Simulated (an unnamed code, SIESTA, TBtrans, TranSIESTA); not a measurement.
# two Ir(111) faces with their outer planes 4.4 Å apart: electron transport, part 2 of 4

Which level of theory is enough for the transmission of two Ir(111) faces with their outer planes 4.4 Å apart? The current runs along the third cell vector; the first and last atoms are layers of the leads.

SIESTA 5.4.2, TranSIESTA 5.4.2, TBtrans 5.4.2 and the unnamed code; PBE, numerical atomic orbitals (DZP), PseudoDojo norm-conserving files converted to PSML; other levels are named step by step (the session's first sound run).

So far. Step 2 (One principal layer of the lead): SIESTA lists orbital radii in bohr. The longest on the lead's atoms, 5.96 bohr, is 3.15 Å, so two such orbitals overlap up to 6.31 Å; the nearest atoms of layers two apart are 9.08 Å apart. The projectors of the pseudopotentials let the Hamiltonian reach a little farther than the overlap. Step 3 (The junction at zero bias, case PBE, DZP): The open region is not held to a fixed charge; it ends 0.0022 electron over neutrality, which is small.

**4. T(E) at 0 V, case PBE, DZP**

This step: PBE, numerical atomic orbitals (DZP), PseudoDojo norm-conserving files converted to PSML; open system by non-equilibrium Green functions (TBtrans 5.4.2).

T(E) comes from the Green function of the saved Hamiltonian with both leads attached, energy by energy.

Contents of TBT.fdf:

```
TS.Voltage 0 eV
%block TBT.k
  18 0 0 0.0
  0 18 0 0.0
  0 0 1 0.0
%endblock TBT.k
%block TBT.Contour.line
  from -1.02 eV to 1.02 eV
  delta 0.04 eV
  method mid-rule
%endblock TBT.Contour.line
TBT.T.Bulk true
TBT.DOS.Gf true
TBT.T.Eig 0
TBT.Elecs.Eta 0.0001 eV
%include DEV.fdf
```

Launch:

```
> OMP_NUM_THREADS=1 mpirun -n 4 tbtrans TBT.fdf > dzp.tbt0.out
```

Numbers of over 12 decimals in the logs are rounded to 6 here.

Log:

```text
[set-up: chosen lines alone; mixer, timer, moment and ruler lines and repeats of a warning are left out throughout]
                           *  WELCOME TO TBtrans  *
reinit: Reading from file TBT.fdf
reinit: System Label: DEV
tbt: Number of transport k-points = 164
tbt: Electronic temperature (reference)             =  300.0000 K
tbt: No applied bias
tbt:           >> Electrodes <<
tbt: >> Left
tbt:   Chemical shift                               =    0.000000 eV
tbt:   Electronic temperature                       =  300.000000 K
tbt:   Electrode self-energy imaginary Eta          =  0.1000E-03 eV
tbt: >> Right
tbt:   Chemical shift                               =    0.000000 eV
tbt:   Electronic temperature                       =  300.000000 K
tbt:   Electrode self-energy imaginary Eta          =  0.1000E-03 eV
ts:              >> TBtrans contour <<
 Left principal cell is perfect!
 Right principal cell is perfect!
Region (6): [A]-device
  [ 4 -- 9 ]
  [ 1 -- 3 ]
  [ 4 -- 5 ]
  [ 10 -- 12 ]
  [ 8 -- 9 ]
Region (4): [TRI] device region
tbt: Estimated file size of DEV.TBT.nc: 7.380 MB
[...]
Currents (ensure entire Fermi function window):
Left -> Right, V [V] / I [A]:  0.00000     V /  0.00000     A
Left -> Right, V [V] / P [W]:  0.00000     V /  0.00000     W
```

This step gave:

| Quantity | Value |
| --- | --- |
| transmission at the Fermi level | 0.1630 |
| open channels of the lead | 1.690 |
| conductance | 0.1687 G₀ |
| conductance per area | 2.02e14 S/m² |

One spin. Table of transmission by energy, zero at the Fermi level:

```csv
energy (eV),transmission
-1.000,0.208
-0.960,0.250
-0.920,0.200
-0.800,0.193
-0.720,0.211
-0.680,0.218
-0.600,0.168
-0.520,0.174
-0.440,0.169
-0.320,0.256
-0.240,0.191
-0.160,0.155
-0.040,0.162
0.000,0.163
0.040,0.178
0.080,0.203
0.160,0.181
0.200,0.215
0.240,0.176
0.320,0.141
0.440,0.144
0.520,0.137
0.600,0.136
0.720,0.143
0.800,0.142
0.920,0.0993
1.000,0.0917
```

At the mean Fermi level; k in fractions of b1, b2. Transmission by k, the first 40 of 164 rows:

```csv
k1,k2,weight,t
-0.4444,2.27e-17,0.006173,0.2074
-0.3889,4.51e-18,0.006173,1.96e-4
-0.3333,2.59e-17,0.006173,0.1612
-0.2778,2.74e-17,0.006173,0.186
-0.2222,1.14e-17,0.006173,0.2086
-0.1667,1.29e-17,0.006173,0.2347
-0.1111,5.68e-18,0.006173,0.3058
-0.05556,2.84e-18,0.006173,0.9914
0,0,0.003086,1.40e-4
0.5,-1.35e-18,0.003086,0.103
-0.4444,0.05556,0.006173,0.01523
-0.3889,0.05556,0.006173,0.005537
-0.3333,0.05556,0.006173,0.1115
-0.2778,0.05556,0.006173,0.1207
-0.2222,0.05556,0.006173,0.2084
-0.1667,0.05556,0.006173,0.2349
-0.1111,0.05556,0.006173,0.2753
-0.05556,0.05556,0.006173,0.385
0,0.05556,0.006173,0.9914
0.05556,0.05556,0.006173,0.9914
0.1111,0.05556,0.006173,0.385
0.1667,0.05556,0.006173,0.2753
0.2222,0.05556,0.006173,0.2349
0.2778,0.05556,0.006173,0.2084
0.3333,0.05556,0.006173,0.1207
0.3889,0.05556,0.006173,0.1115
0.4444,0.05556,0.006173,0.00554
0.5,0.05556,0.006173,0.01523
-0.4444,0.1111,0.006173,0.001188
-0.3889,0.1111,0.006173,0.09753
-0.3333,0.1111,0.006173,0.1159
-0.2778,0.1111,0.006173,0.1945
-0.2222,0.1111,0.006173,0.06168
-0.1667,0.1111,0.006173,0.2444
-0.1111,0.1111,0.006173,0.2691
-0.05556,0.1111,0.006173,0.2753
0,0.1111,0.006173,0.3058
0.05556,0.1111,0.006173,0.385
0.1111,0.1111,0.006173,0.3058
0.1667,0.1111,0.006173,0.2753
```

Mulliken DOS an atom, one spin over height of the atomic layer and energy from the Fermi level.

Ten even steps from '_' (0.33 states/eV) to '@' (1.07 states/eV), each cell a mean:
```
--::----::--
++==----==++
%%##----##%%
@@%%====%%@@
@@##++++##@@
%%++++++++%%
============
--==++++==--
--**@@@@**--
::==####==::
::--****--::
__..====..__
____----____
....====....
::::++++::::
..::****::..
::::++++::::
::::++++::::
::::++++::::
..::++++::..
..::****::..
..::####::..
```
Columns: height of the atomic layer (Å) from 7.82 to 21.2 (not evenly spaced); rows upwards: energy from the Fermi level (eV) from -1 to 1.

One spin. The open channels of the lead by energy, zero at the Fermi level:

```csv
energy (eV),open channels of the lead
-1.000,1.54
-0.920,1.48
-0.800,1.50
-0.720,1.54
-0.600,1.63
-0.520,1.63
-0.440,1.52
-0.320,1.47
-0.240,1.45
-0.160,1.45
-0.040,1.58
0.000,1.69
0.040,1.69
0.160,1.87
0.240,1.78
0.320,1.71
0.440,1.99
0.520,2.04
0.600,1.97
0.720,1.91
0.800,1.75
0.920,1.36
1.000,1.16
```

One spin; device region. The density of states, device by energy, zero at the Fermi level; read off at these points:

energy (eV), density of states, device (states/eV) and a bar from the least value:
```
   -1.000       3.22 #######
   -0.960       4.25 #################
   -0.880       3.52 ##########
   -0.840       3.32 ########
   -0.800       3.27 ########
   -0.720       3.36 ########
   -0.680       3.76 ############
   -0.640       3.67 ###########
   -0.560       3.32 ########
   -0.520       3.53 ##########
   -0.440       3.31 ########
   -0.400       3.69 ############
   -0.360       3.67 ###########
   -0.280       3.55 ##########
   -0.240       3.40 #########
   -0.200       2.83 ####
   -0.120       2.44 
   -0.080       2.70 ##
   -0.040       2.95 #####
    0.000       3.34 ########
    0.040       3.84 #############
    0.080       3.95 ##############
    0.120       3.81 #############
    0.200       5.52 ############################
    0.240       4.39 ##################
    0.280       3.81 #############
    0.360       4.33 #################
    0.400       3.70 ############
    0.440       4.42 ##################
    0.520       4.88 #######################
    0.560       4.99 #######################
    0.640       5.45 ############################
    0.680       5.70 ##############################
    0.720       5.23 ##########################
    0.800       5.06 ########################
    0.840       4.39 ##################
    0.880       3.89 #############
    0.960       3.35 ########
    1.000       3.45 #########
```

The conductance is 0.169 G0. By hand: With G0 = 2e²/h = 77.48 µS, G = 0.169 × 77.48 µS = 13.1 µS, a resistance of 76.5 kΩ a cell. Per area that is a resistance of 0.00496 Ω µm², or 4.46 fΩ m² once the contact resistance of the lead's 1.650 channels (thermal mean) is taken off.

**5. The same cell by plane waves**

This step: PBE, plane waves with PAW; transmission by layers (unnamed code).

Plane waves have no basis tied to the atoms, so this run checks the orbital bases from outside. It uses PAW potentials and a periodic cell whose end atoms stand for the leads. Level: PBE, plane waves with PAW; transmission by layers.

Contents of input.yaml:

```yaml
crystal:
  lattice:
    - [2.7365032432, 0.0, 0.0]
    - [1.3682516216, 2.3698813261, 0.0]
    - [0.0, 0.0, 28.9778009594]
  atoms:
    - { symbol: Ir, position: [0.0, 0.0, 0.0385527105] }
    - { symbol: Ir, position: [0.333333333, 0.333333333, 0.1156581315] }
    - { symbol: Ir, position: [0.666666667, 0.666666667, 0.1927635524] }
    - { symbol: Ir, position: [0.0, 0.0, 0.2698689734] }
    - { symbol: Ir, position: [0.333333333, 0.333333333, 0.3469743944] }
    - { symbol: Ir, position: [0.666666667, 0.666666667, 0.4240798153] }
    - { symbol: Ir, position: [0.0, 0.0, 0.5759201847] }
    - { symbol: Ir, position: [0.333333333, 0.333333333, 0.6530256056] }
    - { symbol: Ir, position: [0.666666667, 0.666666667, 0.7301310266] }
    - { symbol: Ir, position: [0.0, 0.0, 0.8072364476] }
    - { symbol: Ir, position: [0.333333333, 0.333333333, 0.8843418685] }
    - { symbol: Ir, position: [0.666666667, 0.666666667, 0.9614472895] }
kpoints:
  mp_grid: { grid: [10, 10, 1] }
hamiltonian:
  xc: pbe
scf:
  occupations: { method: fermi_dirac, width: 0.05 }
output:
  transmission: { leads: [[0, 3]], e_range: [-1.0, 1.0], de: 0.04, kmesh: [18, 18] }
  write_potential: true
  write_density: true
  volumetric_format: npy
```

Launch:

```
> dft run input.yaml --threads 4 --pin off --max-ram 8192MiB --backend cpu --events-out ev --progress --plain --runs-dir out
```

Log:

```text
Engine: dft, aarch64-unknown-linux-gnu
Pseudopotentials: kind: paw
Pseudopotential: Ir, paw, valence charge 17, recommended cutoff 420 eV (normal), Ir.paw
Functional definition: PBE
  parameter kappa = 0.804
  parameter beta = 0.066725
  exchange = pbe_x(kappa = kappa, mu = beta*pi^2/3)
  correlation = pbe_c(beta = beta)
Crystal: 12 atoms, lattice volume = 187.926 Å³
Basis set: ecut = 420 eV, 3703 PW (Γ)
Bands: 123, of which v1, the nominal top of the filled ones, is band 102 counted from 1 (101 counted from 0)
Symmetry: 12 space group operations
Space group: P-3m1 (ITA 164), of the structure as read, at distance tolerance 5.7e-5 Å
k-points: 14 of 100
Non-local potential: Ir, projectors of the file, l = 0: 3, l = 1: 2, l = 2: 2, l = 3: 1
PAW form: soft (Blöchl's): semilocal exchange-correlation on the pseudo side does not see the compensation charge
PAW one-centre angular grid: Ir, 590 points (default); XC on 64 Gauss nodes
Initial density: superposition of atomic densities (neutral atoms: chi_scale 0, normalization atom), corrected by the library's trained network
Initial wavefunctions: pseudopotential atomic-orbital guess
Functional: x = pbe(κ = 0.804, μ = 0.219515), c = pbe(β = 0.066725)
SCF iter   1: F=—  HF=-143222.186102 eV  |F-HF|=—  |Δ(HF+E_count)|=         —  Δρ=1.97e-2  dr2=3.44e1  ethr=1.77e-3  ⟨swp⟩=5.9  Hψ=5704  notcnv=0  defer=33
preconditioner: auto → LDOS  [metal: Δε(μ)=0.019 eV  Ē_g=6.674 eV  σ=0.050 eV  W_gap=0.09  n_scr=66 (ndim 8)  ℏωp=28.1 eV  f_vac=0.048  D(μ)=11.60/eV (n_scr^D=144)  β→1.0]
SCF iter   2: F=—  HF=-143222.023771 eV  |F-HF|=—  |Δ(HF+E_count)|=   1.62e-1  Δρ=8.86e-3  dr2=1.84e0  ethr=1.77e-3  ⟨swp⟩=1.2  Hψ=1993  notcnv=0  defer=40
SCF iter   3: F=—  HF=-143222.002245 eV  |F-HF|=—  |Δ(HF+E_count)|=   2.15e-2  Δρ=2.81e-3  dr2=8.52e-2  ethr=9.01e-4  ⟨swp⟩=1.7  Hψ=1676  notcnv=0  defer=51
SCF iter   4: F=—  HF=-143221.996340 eV  |F-HF|=—  |Δ(HF+E_count)|=   5.91e-3  Δρ=7.27e-4  dr2=1.45e-2  ethr=4.17e-5  ⟨swp⟩=2.0  Hψ=2511  notcnv=0  defer=58
SCF iter   5: F=—  HF=-143221.996072 eV  |F-HF|=—  |Δ(HF+E_count)|=   2.68e-4  Δρ=3.09e-4  dr2=6.87e-4  ethr=7.10e-6  ⟨swp⟩=1.6  Hψ=2030  notcnv=0  defer=58
SCF iter   6: F=—  HF=-143221.995992 eV  |F-HF|=—  |Δ(HF+E_count)|=   7.99e-5  Δρ=1.33e-4  dr2=5.99e-4  ethr=3.37e-7  ⟨swp⟩=2.0  Hψ=2310  notcnv=0  defer=58
SCF iter   7: F=—  HF=-143221.995992 eV  |F-HF|=—  |Δ(HF+E_count)|=   2.02e-7  Δρ=3.44e-5  dr2=1.63e-5  ethr=2.94e-7  ⟨swp⟩=1.0  Hψ=1662  notcnv=0  defer=58
SCF iter   8: F=—  HF=-143221.995868 eV  |F-HF|=—  |Δ(HF+E_count)|=   1.24e-4  Δρ=2.48e-5  dr2=1.68e-5  ethr=7.98e-9  ⟨swp⟩=2.0  Hψ=2437  notcnv=0  defer=58
SCF iter   9: F=—  HF=-143221.995868 eV  |F-HF|=—  |Δ(HF+E_count)|=   3.43e-7  Δρ=5.34e-6  dr2=2.33e-7  ethr=7.98e-9  ⟨swp⟩=1.1  Hψ=1667  notcnv=0  defer=58
SCF iter  10: F=-143221.995868 eV  HF=-143221.995868 eV  |F-HF|=2.12e-8  |Δ(HF+E_count)|=   1.87e-8  Δρ=2.18e-6  dr2=2.86e-8  ethr=4.90e-11  ⟨swp⟩=9.4  Hψ=4655  notcnv=0
SCF 1 converged in 10 iterations: F = -143221.995868 eV  dr2 = 2.86e-8
  greatest PAW one-centre occupation: 1.000 electrons in one spin orbital (limit 2), on the Ir atom at site 8 (counted from 0), in its partial waves of l = 0
transmission: 193 of 1924 steps passed
transmission: 385 of 1924 steps passed
[...]
transmission: 1924 of 1924 steps passed
SCF converged after 10 iterations
Free energy (F): -143221.995868 eV
Harris-Foulkes:  -143221.995868 eV  (|F-HF|=2.12e-8)
Internal energy: -143221.896463 eV  (E = F + TS)
E sigma→0 (E₀):  -143221.946165 eV
Entropy (-TS):   -0.099405 eV (-8.284 meV/atom)
Fermi energy:    22.769265 eV
--- Per-component energies (eV) ---
  E_band       = -1572.141174
  E_kinetic    = 7462.364229
  E_local      = -29670.285938  (includes V_loc(G=0)·N_el)
  E_nonlocal   = 871.675179
  E_hartree    = 13069.361691
  E_xc         = -3209.919272
  E_vxc        = -3593.380904  (∫ρ·V_xc dr)
  E_paw        = -110679.892357  (= ΣΔE_a)
  E_vpaw       = -2781.245919  (= ΣTr[D̂ρ^β])
  E_aug_tail   = 0.000651  (compensation charges beyond the density's cutoff)
  E_ewald      = -21065.200646
  E_smearing   = -0.099405  (= −TS)
  E_closure    = 0.000000  (closes the sum)
  Σ components = -143221.995868   (vs F -143221.995868, Δ=0.00e0)
--- Band table (eV; the first three rows and the last of 14) ---
  k-point 0: bands = [... 98 lower, 21.4732, 21.5402, 21.5402, 21.5547, 21.5547, 21.6488, 21.6488, 21.8609, ... 17 higher]
  k-point 1: bands = [... 98 lower, 21.1780, 21.1956, 21.3959, 21.4276, 21.5832, 21.6473, 21.7456, 21.7979, ... 17 higher]
  k-point 2: bands = [... 98 lower, 21.0091, 21.0409, 21.2440, 21.4769, 21.5090, 21.7075, 21.7432, 21.9252, ... 17 higher]
  k-point 13: bands = [... 98 lower, 22.7050, 22.9714, 23.1519, 23.2122, 23.2126, 23.3362, 23.3514, 23.3558, ... 17 higher]
--- Transmission ---
  basis      : 55 plane waves across, 52 finite elements along
  points     : 37, standing for a mesh of 18 x 18
  energies   : 51 from -1.000000 to 1.000000 eV about the Fermi level, 0.040000 eV apart; the leads are filled to 0.000000 eV, and channels, transmission and decay are at 0.000000 eV
  crystal 0  : Ir3, at the sites [0, 3], period 6.7030 Å, over 26.81 Å; its Hamiltonian steps by up to 1530.9 meV: too much for a lead, lay more layers or, if its atoms are ordered, name the step of that order
    offset         : up to 0.0000 Å between an atom of the period and one for which it stands
    channels       : 1.654321e0 a spin
    conductance    : none, the energies end too early or step too widely for 300 K: set another output.transmission.e_range or a lower de, or, where they end at an eighth of basis.ecutwfc, a higher one
  junction   : crystal 0 to crystal 0, 0.70 to 22.97 Å
    transmission   : 1.932266e-1 a spin
    conductance    : none, the energies end too early or step too widely for 300 K: set another output.transmission.e_range or a lower de, or, where they end at an eighth of basis.ecutwfc, a higher one
```

Wall time 73 s (4 threads); peak memory 0.79 GiB; 2.8 min of CPU time.

Reading the cycles: dr2 is the Hartree energy of the density residual (eV), the measure of convergence; HF is the Harris–Foulkes estimate of the energy, which meets the free energy F at convergence.

Numbers from this step:

```
free energy                     : -143221.9959 eV
transmission at the Fermi level : 0.1932
```

One spin. Transmission against energy, zero at the Fermi level:

energy (eV), transmission and a bar from the least value:
```
   -1.000      0.231 ##################
   -0.960      0.231 ##################
   -0.880      0.252 #####################
   -0.840      0.235 ###################
   -0.800      0.229 ##################
   -0.760      0.252 #####################
   -0.720      0.248 #####################
   -0.680      0.250 #####################
   -0.640      0.214 ################
   -0.560      0.214 ################
   -0.520      0.226 #################
   -0.440      0.219 ################
   -0.400      0.254 ######################
   -0.360      0.299 #############################
   -0.320      0.309 ##############################
   -0.280      0.298 ############################
   -0.240      0.253 ######################
   -0.200      0.211 ###############
   -0.120      0.188 ############
   -0.080      0.187 ############
   -0.040      0.192 ############
    0.000      0.193 #############
    0.040      0.215 ################
    0.080      0.236 ###################
    0.120      0.226 ##################
    0.200      0.224 #################
    0.240      0.224 #################
    0.280      0.176 ##########
    0.360      0.155 #######
    0.400      0.156 #######
    0.440      0.153 ######
    0.520      0.162 ########
    0.560      0.156 #######
    0.640      0.140 ####
    0.680      0.147 ######
    0.720      0.167 #########
    0.800      0.155 #######
    0.840      0.148 ######
    0.880      0.123 ##
    0.960      0.115 #
    1.000      0.111
```

One spin. Table of open channels of the lead by energy, zero at the Fermi level:

```csv
energy (eV),open channels of the lead
-1.000,1.5
-0.920,1.46
-0.800,1.46
-0.720,1.49
-0.600,1.62
-0.520,1.64
-0.440,1.47
-0.320,1.45
-0.240,1.45
-0.160,1.41
-0.040,1.56
0.000,1.65
0.040,1.65
0.160,1.88
0.240,1.71
0.320,1.73
0.440,1.91
0.520,1.99
0.600,1.90
0.720,2.01
0.800,1.78
0.920,1.47
1.000,1.14
```

The transmission at the Fermi level is 0.193.

The transmission at the Fermi level comes to 0.193.

**6. The junction at zero bias, case periodic cell**

This step: PBE, numerical atomic orbitals (DZP), PseudoDojo norm-conserving files converted to PSML; periodic run of the junction (SIESTA 5.4.2).

Changed here: periodic cell. A periodic run needs no contour and no self-energies in its cycle; at zero bias it agrees with the open one where the leads screen well.

Contents of DEV.fdf:

```
SystemLabel DEV
NumberOfAtoms 12
NumberOfSpecies 1
%block ChemicalSpeciesLabel
  1 77 Ir
%endblock ChemicalSpeciesLabel
LatticeConstant 1.0 Ang
%block LatticeVectors
  2.736503 0.000000 0.000000
  1.368252 2.369881 0.000000
  0.000000 0.000000 28.977801
%endblock LatticeVectors
AtomicCoordinatesFormat Ang
%block AtomicCoordinatesAndAtomicSpecies
  0.000000 0.000000 1.117173 1
  1.368252 0.789960 3.351518 1
  2.736503 1.579921 5.585864 1
  0.000000 0.000000 7.820209 1
  1.368252 0.789960 10.054555 1
  2.736503 1.579921 12.288900 1
  0.000000 0.000000 16.688900 1
  1.368252 0.789960 18.923246 1
  2.736503 1.579921 21.157592 1
  0.000000 0.000000 23.391937 1
  1.368252 0.789960 25.626283 1
  2.736503 1.579921 27.860628 1
%endblock AtomicCoordinatesAndAtomicSpecies
XC.Functional GGA
XC.Authors PBE
PAO.BasisSize DZP
PAO.EnergyShift 0.01 Ry
PAO.SplitNorm 0.15
Mesh.Cutoff 300 Ry
ElectronicTemperature 300 K
Spin non-polarized
MaxSCFIterations 200
SCF.MustConverge true
SCF.DM.Tolerance 0.0001
SCF.H.Tolerance 0.001 eV
SCF.Mixer.Method Pulay
SCF.Mixer.Weight 0.05
SCF.Mixer.History 10
WriteMullikenPop 1
%block kgrid.MonkhorstPack
  10 0 0 0.0
  0 10 0 0.0
  0 0 2 0.0
%endblock kgrid.MonkhorstPack
%block TS.Elecs
  Left
  Right
%endblock TS.Elecs
%block TS.Elec.Left
  HS ELEC.TSHS
  DM-init bulk
  chemical-potential Left
  semi-inf-direction -A3
  electrode-position 1
  bulk true
  Eta 0.0001 eV
  Out-of-core true
  tbt.Out-of-core false
%endblock TS.Elec.Left
%block TS.Elec.Right
  HS ELEC.TSHS
  DM-init bulk
  chemical-potential Right
  semi-inf-direction +A3
  electrode-position end -1
  bulk true
  Eta 0.0001 eV
  Out-of-core true
  tbt.Out-of-core false
%endblock TS.Elec.Right
%block TS.ChemPots
  Left
  Right
%endblock TS.ChemPots
%block TS.ChemPot.Left
  mu V/2
  contour.eq
    begin
      C-Left
      T-Left
    end
%endblock TS.ChemPot.Left
%block TS.Contour.C-Left
  part circle
  from -120.0 eV + V/2 to -10 kT + V/2
  points 40
  method g-legendre
%endblock TS.Contour.C-Left
%block TS.Contour.T-Left
  part tail
  from prev to inf
  points 10
  method g-fermi
%endblock TS.Contour.T-Left
%block TS.ChemPot.Right
  mu -V/2
  contour.eq
    begin
      C-Right
      T-Right
    end
%endblock TS.ChemPot.Right
%block TS.Contour.C-Right
  part circle
  from -120.0 eV - V/2 to -10 kT - V/2
  points 40
  method g-legendre
%endblock TS.Contour.C-Right
%block TS.Contour.T-Right
  part tail
  from prev to inf
  points 10
  method g-fermi
%endblock TS.Contour.T-Right
TS.Elecs.Neglect.Principal true
TS.Contours.Eq.Pole 2.5 eV
%block TS.Contours.nEq
  neq
%endblock TS.Contours.nEq
%block TS.Contour.nEq.neq
  part line
  from -|V|/2 - 5 kT to |V|/2 + 5 kT
  delta 0.02 eV
  method mid-rule
%endblock TS.Contour.nEq.neq
Diag.ParallelOverK true
SaveElectrostaticPotential true
DM.UseSaveDM true
SolutionMethod diagon
TS.HS.Save true
```

Launch:

```
> OMP_NUM_THREADS=1 mpirun -n 4 siesta DEV.fdf > periodic.scf0.out
```

Log:

```text
[...]
initatomlists: Number of atoms, orbitals, and projectors:     12   228   384
siesta: k-grid: Number of k-points = 116
Attempting to read DM from file... Failed...
InitMesh: MESH = 30 x 30 x 320 = 288000
[...]
iscf     Eharris(eV)        E_KS(eV)     FreeEng(eV)     dDmax    Ef(eV) dHmax(eV)
[...]
scf:   23   -37586.945730   -37586.945731   -37586.972258  0.000105 -1.615956  0.003922
   scf:   24   -37586.945730   -37586.945731   -37586.972258  0.000088 -1.616118  0.002270
   scf:   25   -37586.945731   -37586.945731   -37586.972258  0.000061 -1.616230  0.001987
   scf:   26   -37586.945732   -37586.945731   -37586.972258  0.000074 -1.616438  0.000870
[...]
SCF Convergence by DM+H criterion
max |DM_out - DM_in|         :     0.0000743094
max |H_out - H_in|      (eV) :     0.0008695710
SCF cycle converged after 26 iterations
siesta:         Total =  -37586.945731
siesta:         Fermi =      -1.616438
Job completed
```

Counted from each run's Fermi level, the end layer's on-site energies lie 0.015 eV from those of the bulk electrode, a small step on average.

(Continued in part 3 of 4.)

[Logs are printed without paths, hosts, clocks, repeated set-up lines and the standing remarks that a program may print on its own settings, such as how far it seeks lower states.]

[Hosts, paths, dates, database ids (printed as entryN), source tags and the programs' standing remarks are cut or masked in the printed files.]

[The hand estimate by Mott's formula is printed only where it lies within 25 % of the full integral.]
